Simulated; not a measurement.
**Electron–phonon scattering in CaSiNi in the AlB2 type**

The plan: relax CaSiNi in the AlB2 type, check its phonons, and, if the lattice is stable, compute its Eliashberg function and ρ(T).

Program: an electronic-structure code. Level of theory: DFT PBE, scalar-relativistic, plane waves, PAW; PAW set soft_1. Results are calculated unless marked as measured.

The structure was built from a prototype and need not be the compound's stable phase.

## (1) The starting structure

It takes space group P-6m2 (No. 187, hexagonal). The conventional cell has a = 4.340 Å, b = 4.340 Å, c = 4.557 Å, α = 90.00°, β = 90.00°, γ = 120.00°. Nearest to Ca lie 6 Si at 3.39 Å and 6 Ni at 3.39 Å. Si has 3 Ni at 2.51 Å and 6 Ca at 3.39 Å nearest. Nearest to Ni lie 3 Si at 2.51 Å and 6 Ca at 3.39 Å. Farther neighbours are not listed.

## (2) Rough relaxation

The start is far from rest, so a relaxation with loose thresholds does the first part.

Contents of input.yaml:

```yaml
crystal:
  lattice:
    - [4.34009, 0.0, 0.0]
    - [-2.17004, 3.75863, 0.0]
    - [0.0, 0.0, 4.55709]
  atoms:
    - { symbol: Ca, position: [0.0, 0.0, 0.0] }
    - { symbol: Si, position: [0.33333333, 0.66666667, 0.5] }
    - { symbol: Ni, position: [0.66666667, 0.33333333, 0.5] }
kpoints:
  mp_grid: { grid: [6, 6, 4] }
hamiltonian:
  xc: pbe
  pseudopotentials: { kind: paw, paw: { folder: soft_1 } }
scf:
  occupations: { method: gaussian, width: 0.1 }
output:
  forces: true
  stress: true
  eigenvalues: true
relax:
  adjacent_minimum: "off"
  f_tol: 0.05
  max_steps: 80
  cell: { stress_tol: 0.5 }
```

Command:

```
> dft run input.yaml --threads 4 --pin off --max-ram 12288MiB --backend cpu --events-out ev --progress --plain --runs-dir out
```

Numbers of over 12 decimals in the logs are rounded to 6 here.

What it wrote:

```text
The last accepted step is kept in <dir> (removed where the run ends without a failure and the disk answers)
Engine: dft, aarch64-unknown-linux-gnu
Pseudopotentials: kind: paw
Pseudopotential: Ca, paw, valence charge 10, recommended cutoff 420 eV (normal), soft_1/Ca.paw
Pseudopotential: Si, paw, valence charge 4, recommended cutoff 420 eV (normal), soft_1/Si.paw
Pseudopotential: Ni, paw, valence charge 18, recommended cutoff 420 eV (normal), soft_1/Ni.paw
Functional definition: PBE
  parameter kappa = 0.804
  parameter beta = 0.066725
  exchange = pbe_x(kappa = kappa, mu = beta*pi^2/3)
  correlation = pbe_c(beta = beta)
Crystal: 3 atoms, lattice volume = 74.339 Å³
Basis set: ecut = 420 eV, 1461 PW (Γ), exchange–correlation on 60×60×64 points (8 copies of the dense FFT grid, shifted against one another)
Bands: 20, of which v1, the nominal top of the filled ones, is band 16 counted from 1 (15 counted from 0)
Symmetry: 12 space group operations
Space group: P-6m2 (ITA 187), of the structure as read, at distance tolerance 4.2e-5 Å
k-points: 21 of 144 (time reversal used)
Non-local potential: Ca, projectors of the file, l = 0: 3, l = 1: 2, l = 2: 2
Non-local potential: Si, projectors of the file, l = 0: 2, l = 1: 2, l = 2: 1
Non-local potential: Ni, projectors of the file, l = 0: 3, l = 1: 2, l = 2: 3, l = 3: 1
PAW form: soft (Blöchl's): semilocal exchange-correlation on the pseudo side does not see the compensation charge
PAW one-centre angular grid: Ca, 110 points (default); XC on 64 Gauss nodes
PAW one-centre angular grid: Si, 110 points (default); XC on 64 Gauss nodes
PAW one-centre angular grid: Ni, 590 points (default); XC on 64 Gauss nodes
Initial density: superposition of atomic densities (chi_scale 0.1, normalization cell, long waves kept (reshape's long-wave potential 0.00 eV rms))
Initial wavefunctions: pseudopotential atomic-orbital guess
Functional: x = pbe(κ = 0.804, μ = 0.219515), c = pbe(β = 0.066725)
SCF iter   1: F=—  HF=-8293.364171 eV  |F-HF|=—  |Δ(HF+E_count)|=         —  Δρ=3.63e-2  dr2=8.28e-1  ethr=3.10e-3  ⟨swp⟩=6.6  Hψ=2296  notcnv=0
preconditioner: auto → Kerker (q_TF=auto, 2.371 Å⁻¹)  [metal: Δε(μ)=0.012 eV  Ē_g=4.121 eV  σ=0.100 eV  W_gap=0.07  n_scr=20 (ndim 8)  ℏωp=17.2 eV  f_vac=0.000  D(μ)=4.87/eV (n_scr^D=58)]
SCF iter   2: F=—  HF=-8293.164638 eV  |F-HF|=—  |Δ(HF+E_count)|=   2.00e-1  Δρ=1.47e-2  dr2=1.92e-1  ethr=2.59e-3  ⟨swp⟩=2.2  Hψ=669  notcnv=0  defer=3
SCF iter   3: F=—  HF=-8293.119741 eV  |F-HF|=—  |Δ(HF+E_count)|=   4.49e-2  Δρ=7.37e-3  dr2=5.17e-2  ethr=6.01e-4  ⟨swp⟩=2.8  Hψ=772  notcnv=0  defer=3
SCF iter   4: F=—  HF=-8293.114981 eV  |F-HF|=—  |Δ(HF+E_count)|=   4.76e-3  Δρ=3.24e-3  dr2=8.26e-3  ethr=1.61e-4  ⟨swp⟩=2.8  Hψ=713  notcnv=0  defer=3
SCF iter   5: F=—  HF=-8293.114519 eV  |F-HF|=—  |Δ(HF+E_count)|=   4.61e-4  Δρ=1.03e-3  dr2=9.64e-4  ethr=2.58e-5  ⟨swp⟩=2.4  Hψ=520  notcnv=0  defer=3
SCF iter   6: F=—  HF=-8293.114571 eV  |F-HF|=—  |Δ(HF+E_count)|=   5.15e-5  Δρ=5.95e-4  dr2=2.36e-4  ethr=3.01e-6  ⟨swp⟩=2.1  Hψ=519  notcnv=0  defer=3
SCF iter   7: F=—  HF=-8293.114541 eV  |F-HF|=—  |Δ(HF+E_count)|=   3.01e-5  Δρ=1.47e-4  dr2=2.02e-5  ethr=7.39e-7  ⟨swp⟩=2.9  Hψ=643  notcnv=0  defer=3
SCF iter   8: F=—  HF=-8293.114536 eV  |F-HF|=—  |Δ(HF+E_count)|=   4.66e-6  Δρ=7.74e-5  dr2=3.31e-6  ethr=6.31e-8  ⟨swp⟩=2.1  Hψ=758  notcnv=0  defer=3
SCF iter   9: F=—  HF=-8293.114536 eV  |F-HF|=—  |Δ(HF+E_count)|=   2.76e-7  Δρ=1.83e-5  dr2=3.77e-7  ethr=1.04e-8  ⟨swp⟩=2.0  Hψ=501  notcnv=0  defer=3
SCF iter  10: F=-8293.114536 eV  HF=-8293.114536 eV  |F-HF|=9.88e-9  |Δ(HF+E_count)|=   5.45e-9  Δρ=5.54e-6  dr2=3.85e-8  ethr=3.13e-10  ⟨swp⟩=6.1  Hψ=1798  notcnv=0
SCF 1 converged in 10 iterations: F = -8293.114536 eV  dr2 = 3.85e-8
  greatest PAW one-centre occupation: 1.001 electrons in one spin orbital (limit 2), on the Ni atom at site 2 (counted from 0), in its partial waves of l = 1
relax step   1: F+E_penalty+E_count = -8293.11453584 eV  Δ(F+E_penalty+E_count) = +0.000e0 eV  max|allowed force component| = 7.401e-17 eV/Å  Δτ_max = 0.0000 Å  P = -11.650 GPa  Ω = 74.339 Å³  (10 SCF iters, dr2 threshold 1.00e-7 eV, accepted)
Crystal: 3 atoms, lattice volume = 65.346 Å³
Basis set: ecut = 420 eV, 1263 PW (Γ), exchange–correlation on 60×60×64 points (8 copies of the dense FFT grid, shifted against one another)
Initial density: handed on by an earlier stage of this run
Initial wavefunctions: those handed on with the density
iter 1 solved again at ethr=1.05e-3 eV; its pass at ethr=3.10e-3 eV (dr2=3.36e-1 eV) is discarded
SCF iter   1: F=—  HF=-8293.732903 eV  |F-HF|=—  |Δ(HF+E_count)|=         —  Δρ=2.62e-2  dr2=3.42e-1  ethr=1.05e-3  ⟨swp⟩=1.0  Hψ=2525  notcnv=0
preconditioner: auto → Kerker (q_TF=auto, 2.422 Å⁻¹)  [metal: Δε(μ)=0.023 eV  Ē_g=4.864 eV  σ=0.100 eV  W_gap=0.13  n_scr=20 (ndim 8)  ℏωp=18.4 eV  f_vac=0.000  D(μ)=4.19/eV (n_scr^D=52)]
SCF iter   2: F=—  HF=-8293.707718 eV  |F-HF|=—  |Δ(HF+E_count)|=   2.52e-2  Δρ=7.00e-3  dr2=3.07e-2  ethr=1.05e-3  ⟨swp⟩=2.0  Hψ=497  notcnv=0
SCF iter   3: F=—  HF=-8293.704932 eV  |F-HF|=—  |Δ(HF+E_count)|=   2.79e-3  Δρ=1.54e-3  dr2=1.95e-3  ethr=9.60e-5  ⟨swp⟩=1.0  Hψ=420  notcnv=0
SCF iter   4: F=—  HF=-8293.704948 eV  |F-HF|=—  |Δ(HF+E_count)|=   1.63e-5  Δρ=8.26e-4  dr2=3.92e-4  ethr=6.09e-6  ⟨swp⟩=2.4  Hψ=547  notcnv=0
SCF iter   5: F=—  HF=-8293.704933 eV  |F-HF|=—  |Δ(HF+E_count)|=   1.49e-5  Δρ=1.84e-4  dr2=2.45e-5  ethr=1.22e-6  ⟨swp⟩=1.5  Hψ=523  notcnv=0
SCF iter   6: F=—  HF=-8293.704917 eV  |F-HF|=—  |Δ(HF+E_count)|=   1.56e-5  Δρ=7.52e-5  dr2=3.30e-6  ethr=7.66e-8  ⟨swp⟩=2.7  Hψ=750  notcnv=0
SCF iter   7: F=—  HF=-8293.704917 eV  |F-HF|=—  |Δ(HF+E_count)|=   2.62e-7  Δρ=2.64e-5  dr2=6.46e-7  ethr=1.03e-8  ⟨swp⟩=2.9  Hψ=735  notcnv=0
SCF iter   8: F=-8293.704917 eV  HF=-8293.704917 eV  |F-HF|=1.74e-8  |Δ(HF+E_count)|=   4.99e-9  Δρ=5.50e-6  dr2=4.44e-8  ethr=9.37e-10  ⟨swp⟩=5.1  Hψ=1708  notcnv=0
SCF 2 converged in 8 iterations: F = -8293.704917 eV  dr2 = 4.44e-8
relax step   2: F+E_penalty+E_count = -8293.70491705 eV  Δ(F+E_penalty+E_count) = -5.904e-1 eV  max|allowed force component| = 7.401e-17 eV/Å  Δτ_max = 0.0000 Å  P = -7.404 GPa  Ω = 65.346 Å³  energy of the carried Pulay correction = +7.983e-4 eV  (8 SCF iters, dr2 threshold 3.00e-7 eV, accepted)
Crystal: 3 atoms, lattice volume = 57.922 Å³
Basis set: ecut = 420 eV, 1143 PW (Γ), exchange–correlation on 60×60×64 points (8 copies of the dense FFT grid, shifted against one another)
iter 1 solved again at ethr=1.00e-3 eV; its pass at ethr=3.10e-3 eV (dr2=3.21e-1 eV) is discarded
SCF iter   1: F=—  HF=-8293.944896 eV  |F-HF|=—  |Δ(HF+E_count)|=         —  Δρ=2.73e-2  dr2=3.21e-1  ethr=1.00e-3  ⟨swp⟩=1.0  Hψ=2982  notcnv=0
preconditioner: auto → Kerker (q_TF=auto, 2.471 Å⁻¹)  [metal: Δε(μ)=0.047 eV  Ē_g=10.521 eV  σ=0.100 eV  W_gap=0.26  n_scr=20 (ndim 8)  ℏωp=22.9 eV  f_vac=0.000  D(μ)=3.10/eV (n_scr^D=22)]
SCF iter   2: F=—  HF=-8293.919463 eV  |F-HF|=—  |Δ(HF+E_count)|=   2.54e-2  Δρ=6.63e-3  dr2=2.43e-2  ethr=1.00e-3  ⟨swp⟩=2.0  Hψ=499  notcnv=0
SCF iter   3: F=—  HF=-8293.917180 eV  |F-HF|=—  |Δ(HF+E_count)|=   2.28e-3  Δρ=1.77e-3  dr2=1.94e-3  ethr=7.58e-5  ⟨swp⟩=1.0  Hψ=421  notcnv=0
SCF iter   4: F=—  HF=-8293.917313 eV  |F-HF|=—  |Δ(HF+E_count)|=   1.32e-4  Δρ=1.07e-3  dr2=4.93e-4  ethr=6.06e-6  ⟨swp⟩=2.0  Hψ=526  notcnv=0
SCF iter   5: F=—  HF=-8293.917321 eV  |F-HF|=—  |Δ(HF+E_count)|=   8.19e-6  Δρ=2.18e-4  dr2=3.45e-5  ethr=1.54e-6  ⟨swp⟩=1.7  Hψ=624  notcnv=0
SCF iter   6: F=—  HF=-8293.917321 eV  |F-HF|=—  |Δ(HF+E_count)|=   3.53e-7  Δρ=7.16e-5  dr2=3.25e-6  ethr=1.08e-7  ⟨swp⟩=2.0  Hψ=641  notcnv=0
SCF iter   7: F=—  HF=-8293.917321 eV  |F-HF|=—  |Δ(HF+E_count)|=   1.24e-7  Δρ=2.49e-5  dr2=3.54e-7  ethr=1.02e-8  ⟨swp⟩=2.9  Hψ=714  notcnv=0
SCF iter   8: F=-8293.917321 eV  HF=-8293.917321 eV  |F-HF|=8.68e-9  |Δ(HF+E_count)|=   3.05e-8  Δρ=3.63e-6  dr2=1.90e-8  ethr=9.37e-10  ⟨swp⟩=5.9  Hψ=1892  notcnv=0
SCF 3 converged in 8 iterations: F = -8293.917321 eV  dr2 = 1.90e-8
  greatest PAW one-centre occupation: 1.000 electrons in one spin orbital (limit 2), on the Ni atom at site 2 (counted from 0), in its partial waves of l = 1
relax step   3: F+E_penalty+E_count = -8293.91732128 eV  Δ(F+E_penalty+E_count) = -2.124e-1 eV  max|allowed force component| = 6.168e-17 eV/Å  Δτ_max = 0.0000 Å  P = +0.693 GPa  Ω = 57.922 Å³  energy of the carried Pulay correction = +1.552e-3 eV  (8 SCF iters, dr2 threshold 3.00e-7 eV, accepted)
[...]
relax step   4: F+E_penalty+E_count = -8293.92106079 eV  Δ(F+E_penalty+E_count) = -3.740e-3 eV  max|allowed force component| = 1.049e-16 eV/Å  Δτ_max = 0.0000 Å  P = +0.041 GPa  Ω = 58.621 Å³  energy of the carried Pulay correction = +1.490e-3 eV  (7 SCF iters, dr2 threshold 3.00e-7 eV, accepted)
Basis set: ecut = 420 eV, 1155 PW (Γ), exchange–correlation on 54×54×60 points (8 copies of the dense FFT grid, shifted against one another)
Initial wavefunctions: pseudopotential atomic-orbital guess (no wavefunctions were taken with the density)
iter 1 solved again at ethr=4.75e-6 eV; its pass at ethr=3.10e-3 eV (dr2=1.52e-3 eV) is discarded
SCF iter   1: F=—  HF=-8293.919134 eV  |F-HF|=—  |Δ(HF+E_count)|=         —  Δρ=3.36e-4  dr2=2.28e-5  ethr=4.75e-6  ⟨swp⟩=2.2  Hψ=3034  notcnv=0
eigensolver tolerance schedule: the retry pair's looser diagonalisation over-reported the residual by 65.70 of it (diagonalisation noise at 0.11 of the residual, at the tolerance the schedule requests for it); recorded, not acted on — ethr = c·dr2/N_el stays at c = 1.0e-1
preconditioner: auto → Kerker (q_TF=auto, 2.466 Å⁻¹)  [metal: Δε(μ)=0.041 eV  Ē_g=10.557 eV  σ=0.100 eV  W_gap=0.22  n_scr=20 (ndim 8)  ℏωp=22.7 eV  f_vac=0.000  D(μ)=3.14/eV (n_scr^D=22)]
SCF iter   2: F=—  HF=-8293.919151 eV  |F-HF|=—  |Δ(HF+E_count)|=   1.65e-5  Δρ=3.44e-4  dr2=3.69e-5  ethr=7.12e-8  ⟨swp⟩=2.0  Hψ=749  notcnv=0
SCF iter   3: F=—  HF=-8293.919104 eV  |F-HF|=—  |Δ(HF+E_count)|=   4.68e-5  Δρ=1.46e-4  dr2=6.86e-6  ethr=7.12e-8  ⟨swp⟩=2.0  Hψ=508  notcnv=0
SCF iter   4: F=—  HF=-8293.919109 eV  |F-HF|=—  |Δ(HF+E_count)|=   5.44e-6  Δρ=1.90e-5  dr2=9.13e-8  ethr=2.14e-8  ⟨swp⟩=2.0  Hψ=503  notcnv=0
SCF iter   5: F=—  HF=-8293.919102 eV  |F-HF|=—  |Δ(HF+E_count)|=   7.56e-6  Δρ=8.29e-6  dr2=3.90e-8  ethr=2.85e-10  ⟨swp⟩=2.0  Hψ=754  notcnv=0
SCF iter   6: F=-8293.919102 eV  HF=-8293.919102 eV  |F-HF|=5.31e-10  |Δ(HF+E_count)|=  8.09e-10  Δρ=1.20e-6  dr2=7.10e-10  ethr=9.37e-12  ⟨swp⟩=3.1  Hψ=1544  notcnv=0
SCF 5 converged in 6 iterations: F = -8293.919102 eV  dr2 = 7.10e-10
relax step   5: F+E_penalty+E_count = -8293.91910184 eV  Δ(F+E_penalty+E_count) = +1.959e-3 eV  max|allowed force component| = 7.170e-17 eV/Å  Δτ_max = 0.0000 Å  P = +0.042 GPa  Ω = 58.621 Å³  stress off target by 2.59e-1 GPa  SCF on the basis re-selected at this cell (its energy is not comparable with the rows above)  (6 SCF iters)
basis re-selected at this cell: Δ(F+E_penalty+E_count) = +1.959e-3 eV, ΔP = +0.001 GPa vs the last step (what re-selecting the basis moved, of the pressure what is left beyond the Pulay correction that the steps carried, after the strain that the cell walked since its last selection, with what the two solves' SCF thresholds leave and, on support functions, any second-order correction that the steps lacked; it is no measure of the basis error at this ecutwfc). The dense FFT grid was sized anew with the basis: this SCF ran on 27×27×30 points, the steps before it on 30×30×32, so part of this shift can come from that change (see relax.cell in the input reference). [rest of the remark cut]
SCF converged after 6 iterations
Free energy (F): -8293.919102 eV
Harris-Foulkes:  -8293.919102 eV  (|F-HF|=5.31e-10)
Internal energy: -8293.903379 eV  (E = F + TS)
E sigma→0 (E₀):  -8293.911241 eV
Entropy (-TS):   -0.015723 eV (-5.241 meV/atom)
Fermi energy:    9.037410 eV
--- Per-component energies (eV) ---
  E_band       = -552.626252
  E_kinetic    = 636.729115
  E_local      = -5071.368471  (includes V_loc(G=0)·N_el)
  E_nonlocal   = -4.769188
  E_hartree    = 2457.836813
  E_xc         = -297.627744
  E_vxc        = -352.635061  (∫ρ·V_xc dr)
  E_paw        = -3035.178948  (= ΣΔE_a)
  E_vpaw       = -676.255178  (= ΣTr[D̂ρ^β])
  E_aug_tail   = 0.000943  (compensation charges beyond the density's cutoff)
  E_ewald      = -2979.525900
  E_smearing   = -0.015723  (= −TS)
  E_closure    = 0.000000  (closes the sum)
  Σ components = -8293.919102   (vs F -8293.919102, Δ=0.00e0)
--- Forces (eV/Å), atoms counted from 1 ---
  atom   1  Ca     0.00000000     0.00000000     0.00000000
  atom   2  Si     0.00000000     0.00000000     0.00000000
  atom   3  Ni     0.00000000     0.00000000     0.00000000
  max |Σ_I F_I| component: 2.29e-16 eV/Å
--- Stress (GPa, compression-positive) ---
       -0.066957      -0.000000      -0.000000
       -0.000000      -0.066957       0.000000
       -0.000000       0.000000       0.259131
  P = ⅓ Tr σ = 0.0417 GPa (0.417 kbar)
--- Band table (eV; the first three rows and the last of 21) ---
  k-point 0: bands = [... 12 lower, 7.4771, 7.4771, 8.1869, 10.5499, 10.8542, 10.8542, 13.3699, 13.4617]
  k-point 1: bands = [... 12 lower, 7.4363, 7.4363, 7.7392, 11.2308, 11.2308, 11.7635, 12.7731, 12.7731]
  k-point 2: bands = [... 12 lower, 7.3918, 7.3918, 7.7037, 12.1412, 12.1412, 12.4504, 12.4504, 12.4824]
  k-point 20: bands = [... 12 lower, 7.0381, 7.1152, 7.6772, 7.7055, 9.0440, 9.5487, 13.3854, 14.1459]
--- Relaxed structure (4 steps of the walk, 4 accepted, 1 SCFs on fresh bases) ---
  F+E_penalty+E_count = -8293.91910184 eV   max|allowed force component| = 7.170e-17 eV/Å   (the final SCF, on the basis selected at the relaxed cell)
  cell:  # Å, volume = 58.6213 Å³
    - [3.914475, -2.6036590722487265e-6, 0.0]
    - [-1.957235, 3.390037, 0.0]
    - [0.0, 0.0, 4.417512]
  atoms:
    - { symbol: Ca, position: [0, 0, 0.0] }
    - { symbol: Si, position: [0.333333, 0.666667, 0.5] }
    - { symbol: Ni, position: [0.666667, 0.333333, 0.5] }
```

Run time: 5.5 s. Hardware: 4 threads of Arm Neoverse V2, shared host; peak memory 0.32 GiB.

This run has no spin polarisation, although Ni can carry a moment.

Relaxation path:

| step | energy less that of the first step (eV) | largest force component (eV/Å) | pressure (GPa) | volume (Å³) |
| --- | --- | --- | --- | --- |
| 1 | 0.0000 | 0.0000 | -11.65 | 74.34 |
| 2 | -0.5904 | 0.0000 | -7.40 | 65.35 |
| 3 | -0.8028 | 0.0000 | 0.69 | 57.92 |
| 4 | -0.8065 | 0.0000 | 0.04 | 58.62 |
| 5* | -0.8046 | 0.0000 | 0.04 | 58.62 |

Relaxation steps marked * repeat the geometry before them on a plane-wave basis chosen anew for their cell, so energy and pressure can jump there.

Forces are held to the 12 operations that the run works with; a distortion that breaks them can't arise in this run.

| conventional cell, symmetrised | before | after | change |
| --- | --- | --- | --- |
| a (Å) | 4.340 | 3.914 | -9.8 % |
| b (Å) | 4.340 | 3.914 | -9.8 % |
| c (Å) | 4.557 | 4.418 | -3.1 % |
| volume (Å³/atom) | 24.78 | 19.54 | -21.1 % |

Final coordinates:

```xyz
3
Lattice="3.9145 0.0000 0.0000 -1.9572 3.3900 0.0000 0.0000 0.0000 4.4175" Properties=species:S:1:pos:R:3 pbc="T T T"
Ca    0.0000    0.0000    0.0000
Si    0.0000    2.2600    2.2088
Ni    1.9572    1.1300    2.2088
```

This step gave:

| Property | Result |
| --- | --- |
| pressure | 0.04174 GPa |
| volume per atom | 19.54 Å³/atom |
| metallic on mesh | yes |
| gap on the k-mesh | 0 eV |

The largest force is now zero by symmetry and the largest stress component 0.26 GPa.

## (3) Relaxation

Lattice constant and positions set the bands and the force constants, so the cell is relaxed first.

input.yaml, the sections that differ from step 2:

```yaml
crystal:
  lattice:
    - [3.9144754996, -2.6037e-06, 0.0]
    - [-1.957235495, 3.390036527, 0.0]
    - [0.0, 0.0, 4.4175119019]
  atoms:
    - { symbol: Ca, position: [0.0, 0.0, 0.0] }
    - { symbol: Si, position: [0.3333333333, 0.6666666667, 0.5] }
    - { symbol: Ni, position: [0.6666666667, 0.3333333333, 0.5] }
kpoints:
  mp_grid: { grid: [9, 9, 8] }
relax:
  adjacent_minimum: "off"
  f_tol: 0.005
  max_steps: 80
  cell: { stress_tol: 0.05 }
# hamiltonian, scf, output: as in step 2
```

What it wrote:

```text
[the first part of the log is left out]
  E_vxc        = -352.612951  (∫ρ·V_xc dr)
  E_paw        = -3035.097999  (= ΣΔE_a)
  E_vpaw       = -676.085969  (= ΣTr[D̂ρ^β])
  E_aug_tail   = 0.000928  (compensation charges beyond the density's cutoff)
  E_ewald      = -2987.015155
  E_smearing   = -0.006625  (= −TS)
  E_closure    = -0.000000  (closes the sum)
  Σ components = -8293.905422   (vs F -8293.905422, Δ=0.00e0)
[...]
--- Stress (GPa, compression-positive) ---
        0.001848       0.000000       0.000000
        0.000000       0.001848       0.000000
        0.000000       0.000000       0.008012
  P = ⅓ Tr σ = 0.0039 GPa (0.039 kbar)
--- Band table (eV; the first three rows and the last of 60) ---
[...]
--- Relaxed structure (4 steps of the walk, 4 accepted, 1 SCFs on fresh bases) ---
[...]
cell:  # Å, volume = 58.4018 Å³
    - [3.934049, -2.6166782199853057e-6, 6.253507193205336e-19]
    - [-1.967022, 3.406987, -3.1267499944271133e-19]
    - [7.05712488362895e-19, 0, 4.357284]
  atoms:
    - { symbol: Ca, position: [0, 0, 0] }
    - { symbol: Si, position: [0.333333, 0.666667, 0.5] }
    - { symbol: Ni, position: [0.666667, 0.333333, 0.5] }
```

The job ended after 9.8 s (4 threads; peak memory 0.38 GiB).

Step by step:

| step | energy less that of the first step (eV) | largest force component (eV/Å) | pressure (GPa) | volume (Å³) |
| --- | --- | --- | --- | --- |
| 1 | 0.0000 | 0.0000 | 0.13 | 58.62 |
| 2 | -0.0024 | 0.0000 | 0.31 | 58.29 |
| 3 | -0.0030 | 0.0000 | -0.16 | 58.51 |
| 4 | -0.0031 | 0.0000 | 0.00 | 58.40 |
| 5 | -0.0030 | 0.0000 | 0.00 | 58.40 |

The log counts 1 steps on a newly chosen plane-wave basis, not all of them marked here; energy and pressure can jump at such steps.

| conventional cell, symmetrised | before | after | change |
| --- | --- | --- | --- |
| a (Å) | 3.914 | 3.934 | +0.5 % |
| b (Å) | 3.914 | 3.934 | +0.5 % |
| c (Å) | 4.418 | 4.357 | -1.4 % |
| volume (Å³/atom) | 19.54 | 19.47 | -0.4 % |

Final coordinates:

```
Ca Si Ni
1.0
     3.93405    0.00000    0.00000
    -1.96702    3.40699    0.00000
     0.00000    0.00000    4.35728
Ca Si Ni
1 1 1
Direct
  0.00000 0.00000 0.00000
  0.33333 0.66667 0.50000
  0.66667 0.33333 0.50000
```

Numbers from this step:

```
pressure        : 0.003903 GPa
volume per atom : 19.47 Å³/atom
```

The largest force is now zero by symmetry and the largest stress component 0.0080 GPa.

[end of part 1 of 4]

[Logs are printed without paths, hosts, clocks, repeated set-up lines and the standing remarks that a program may print on its own settings, such as how far it seeks lower states.]

[Hosts, paths, dates, database ids (printed as entryN), source tags and the programs' standing remarks are cut or masked in the printed files.]
